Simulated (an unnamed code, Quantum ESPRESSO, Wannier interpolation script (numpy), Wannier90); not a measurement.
# 1T TaSSe monolayer: spin Hall conductivity from Wannier functions, part 2 of 3

Wanted: a Wannier model of 1T TaSSe monolayer with spin–orbit coupling and its spin Hall conductivity.

Quantum ESPRESSO and Wannier90; PBE, plane waves, spinors with spin–orbit coupling; Wannier interpolation.

So far. Step 4 (The state with spin–orbit coupling): The run, held to time reversal, converged; its Fermi energy lies at 1.20 eV on this program's zero.

### 8. Wannier90

Level of this step: PBE plane-wave DFT on spinors with spin-orbit coupling, PseudoDojo norm-conserving fully relativistic potentials; Wannier functions (Wannier90).

The subspace is chosen for smoothness across the zone with the frozen states kept; with no localisation steps the functions are the projections of the trial orbitals on that subspace.

Input file w.win:

```
num_wann = 28
num_bands = 94
exclude_bands = 1-18
dis_win_max = 21.75
dis_froz_max = 4.2
dis_num_iter = 40
dis_conv_tol = 1e-7
dis_mix_ratio = 0.8
num_iter = 0
conv_tol = 1e-6
conv_window = 4
num_print_cycles = 50
guiding_centres = true
spinors = true
spn_formatted = true
write_u_matrices = true
begin projections
f=-0.000000,0.000000,0.504399:s;d
f=0.333333,0.666667,0.595721:s;p
f=0.666667,0.333333,0.399879:s;p
end projections
begin unit_cell_cart
ang
 3.44222561 -0.00000000 -0.00000000
 -1.72111281 2.98105483 -0.00000000
 -0.00000000 -0.00000000 16.25000000
end unit_cell_cart
begin atoms_frac
Ta -0.00000000 0.00000000 0.50439948
S 0.33333333 0.66666667 0.59572142
Se 0.66666667 0.33333333 0.39987909
end atoms_frac
mp_grid = 5 5 1
begin kpoints
 0.0000000000 0.0000000000 0.0000000000
 0.0000000000 0.2000000000 0.0000000000
 0.0000000000 0.4000000000 0.0000000000
 ... (the rest of the uniform mesh)
end kpoints
```

On the command line:

```bash
> OMP_NUM_THREADS=1 mpirun -n 4 wannier90.x w > wannier90.out
```

What it wrote:

```text
[excerpt: banners, tables of k-points and intermediate centres left out]
                                    SYSTEM
                                    ------
                              Lattice Vectors (Ang)
                    a_1     3.442226  -0.000000  -0.000000
                    a_2    -1.721113   2.981055  -0.000000
                    a_3    -0.000000  -0.000000  16.250000
                   Unit Cell Volume:     166.74878  (Ang^3)
                        Reciprocal-Space Vectors (Ang^-1)
                    b_1     1.825326   1.053853   0.000000
                    b_2     0.000000   2.107705   0.000000
                    b_3     0.000000   0.000000   0.386658
 *----------------------------------------------------------------------------*
 |   Site       Fractional Coordinate          Cartesian Coordinate (Ang)     |
 +----------------------------------------------------------------------------+
 | ta   1   0.00000   0.00000   0.50440   |   -0.00000   0.00000   8.19649    |
 | s    1   0.33333   0.66667   0.59572   |   -0.00000   1.98737   9.68047    |
 | se   1   0.66667   0.33333   0.39988   |    1.72111   0.99368   6.49804    |
 *----------------------------------------------------------------------------*
                                ------------
[... cut ...]
  WF centre and spread   10  ( -0.000000, -0.098628,  8.218560 )     1.68144690
  WF centre and spread   11  (  0.000000,  0.099381,  8.218560 )     1.68159652
  WF centre and spread   12  (  0.000000,  0.099381,  8.218560 )     1.68159652
  WF centre and spread   13  ( -0.000016,  1.987379,  9.650381 )     1.20736652
  WF centre and spread   14  ( -0.000016,  1.987379,  9.650381 )     1.20736652
  WF centre and spread   15  ( -0.000001,  1.987370,  9.627873 )     1.83152002
  WF centre and spread   16  ( -0.000001,  1.987370,  9.627873 )     1.83152002
  WF centre and spread   17  (  0.000016,  2.068680,  9.537147 )     1.73025154
  WF centre and spread   18  (  0.000016,  2.068680,  9.537147 )     1.73025153
  WF centre and spread   19  ( -0.000001,  1.903522,  9.537147 )     1.73030736
  WF centre and spread   20  ( -0.000001,  1.903522,  9.537147 )     1.73030736
  WF centre and spread   21  (  1.721128,  0.993676,  6.502468 )     1.00126672
  WF centre and spread   22  (  1.721128,  0.993676,  6.502468 )     1.00126672
  WF centre and spread   23  (  1.721113,  0.993685,  6.409350 )     1.57910795
  WF centre and spread   24  (  1.721113,  0.993685,  6.409350 )     1.57910795
  WF centre and spread   25  (  1.721099,  1.047119,  6.434344 )     1.48268125
  WF centre and spread   26  (  1.721099,  1.047119,  6.434344 )     1.48268126
  WF centre and spread   27  (  1.721114,  0.938750,  6.434345 )     1.48270938
  WF centre and spread   28  (  1.721114,  0.938750,  6.434345 )     1.48270938
  Sum of centres and spreads ( 13.768882, 23.843251,224.715388 )    45.52279827
         Spreads (Ang^2)       Omega I      =    32.695787531
        ================       Omega D      =     0.066889622
                               Omega OD     =    12.760121132
    Final Spread (Ang^2)       Omega Total  =    45.522798285
 Writing checkpoint file w.chk... done
 *---------------------------------------------------------------------------*
 |                               PLOTTING                                    |
 *---------------------------------------------------------------------------*
 *===========================================================================*
 *===========================================================================*
 All done: wannier90 exiting
```

Wannier90's subspace iteration was stopped at its cap, which is common practice; the check of the interpolation is the first test of the model.

This step gave:

* gauge-invariant spread: 32.70 Å²
* diagonal spread: 0.06689 Å²
* off-diagonal spread: 12.76 Å²
* total spread: 45.52 Å²

### 9. Check of the interpolation

Before any sum the model is held against the path.

Input file w.win:

```
(the same file with)
geninterp = true
```

On the command line:

```bash
> OMP_NUM_THREADS=1 postw90.x w > geninterp.out
```

What it wrote:

```text
[excerpt: banners, tables of k-points and intermediate centres left out]
                                    SYSTEM
                                    ------
                              Lattice Vectors (Ang)
                    a_1     3.442226  -0.000000  -0.000000
                    a_2    -1.721113   2.981055  -0.000000
                    a_3    -0.000000  -0.000000  16.250000
                   Unit Cell Volume:     166.74878  (Ang^3)
                        Reciprocal-Space Vectors (Ang^-1)
                    b_1     1.825326   1.053853   0.000000
                    b_2     0.000000   2.107705   0.000000
                    b_3     0.000000   0.000000   0.386658
 *----------------------------------------------------------------------------*
 |   Site       Fractional Coordinate          Cartesian Coordinate (Ang)     |
 +----------------------------------------------------------------------------+
 | ta   1   0.00000   0.00000   0.50440   |   -0.00000   0.00000   8.19649    |
 | s    1   0.33333   0.66667   0.59572   |   -0.00000   1.98737   9.68047    |
 | se   1   0.66667   0.33333   0.39988   |    1.72111   0.99368   6.49804    |
 *----------------------------------------------------------------------------*
 *-------------------------------- POSTW90 -----------------------------------*
 |  Number of Wannier Functions               :                28             |
 |  Number of electrons per state             :                 1             |
 |  Scissor shift applied to conduction bands :             0.000             |
 |  Number of valence bands                   :       not defined             |
 |  Fermi energy (eV)                         :             0.000             |
 |  Output verbosity (1=low, 5=high)          :                 1             |
[... cut ...]
 *----------------------------------------------------------------------------*
 *----------------------------------------------------------------------------*
 *------------------------Generic Band Interpolation--------------------------*
 |  Compute Properties at given k-points      :                 T             |
 |  Calculate band gradients                  :                 F             |
 |  Write data into a single file             :                 T             |
 *----------------------------------------------------------------------------*
 *---------------------------------- K-MESH ----------------------------------*
 +----------------------------------------------------------------------------+
 |                    Distance to Nearest-Neighbour Shells                    |
 |                    ------------------------------------                    |
 |          Shell             Distance (Ang^-1)          Multiplicity         |
 |          -----             -----------------          ------------         |
 +----------------------------------------------------------------------------+
 | The b-vectors are chosen automatically                                     |
 | The following shells are used:                       1,  2                 |
 +----------------------------------------------------------------------------+
 |                        Shell   # Nearest-Neighbours                        |
 |                        -----   --------------------                        |
 |                          1               2                                 |
 |                          2               6                                 |
 +----------------------------------------------------------------------------+
 | Completeness relation is fully satisfied [Eq. (B1), PRB 56, 12847 (1997)]  |
 +----------------------------------------------------------------------------+
 |                  b_k Vectors (Ang^-1) and Weights (Ang^2)                  |
 |                  ----------------------------------------                  |
 |            No.         b_k(x)      b_k(y)      b_k(z)        w_b           |
 |            ---        --------------------------------     --------        |
 +----------------------------------------------------------------------------+
 |                           b_k Directions (Ang^-1)                          |
 |                           -----------------------                          |
 |            No.           x           y           z                         |
 |            ---        --------------------------------                     |
 +----------------------------------------------------------------------------+
 Reading restart information from file w.chk :
 written on   at 22:38:08 ... done
 *---------------------------------------------------------------------------*
 |                      Generic Band Interpolation routines                  |
 *---------------------------------------------------------------------------*
 |                                All done.                                  |
 *---------------------------------------------------------------------------*
 *===========================================================================*
 *===========================================================================*
 All done: postw90 exiting
```

Wannier model against the run's bands. Electronic bands along the path, in eV, zero at the Fermi level; # counts the bands kept:

```tsv
point	#9	#10	#11	#12	#13	#14	#15	#16
Γ	-0.51	-0.51	-0.26	-0.26	0.01	0.01	0.14	0.14
halfway	-2.18	-2.09	-1.66	-1.61	-0.50	-0.47	1.40	1.47
M	-2.71	-2.71	-1.65	-1.65	-1.05	-1.05	2.11	2.11
halfway	-3.35	-3.25	-2.82	-2.77	0.09	0.10	1.92	1.96
K	-3.50	-3.43	-3.41	-3.34	1.28	1.30	1.36	1.41
halfway	-2.83	-2.72	-2.02	-1.92	0.16	0.27	0.73	0.89
Γ	-0.51	-0.51	-0.26	-0.26	0.01	0.01	0.14	0.14
```

The same for DFT:

```tsv
point	#9	#10	#11	#12	#13	#14	#15	#16
Γ	-0.51	-0.51	-0.26	-0.26	0.01	0.01	0.14	0.14
M	-2.81	-2.81	-1.68	-1.68	-1.04	-1.04	2.19	2.19
K	-3.48	-3.43	-3.39	-3.34	1.23	1.25	1.31	1.40
Γ	-0.51	-0.51	-0.26	-0.26	0.01	0.01	0.14	0.14
```

Read from the output:

```yaml
miss_along_the_path_near_the_fermi_energy_r_m_s: 0.0144 eV
miss_along_the_path_near_the_fermi_energy_largest: 0.054 eV
```

[end of part 2 of 3]

[Logs and program files are shortened in this print: banners, set-up blocks, solver, clock and traceback lines can be left out without a mark of their own.]

[Logs are printed without paths, hosts, clocks, repeated set-up lines and the standing remarks that a program may print on its own settings, such as how far it seeks lower states.]

[Hosts, paths, dates, database ids (printed as entryN), source tags and the programs' standing remarks are cut or masked in the printed files.]

[Where a cell is said to come from a database of computed structures, the database is the Materials Project.]

[Lattice constants of own cells that a recipe calls measured were typed without a cited source.]

[This study's Quantum ESPRESSO runs used version 7.5.]
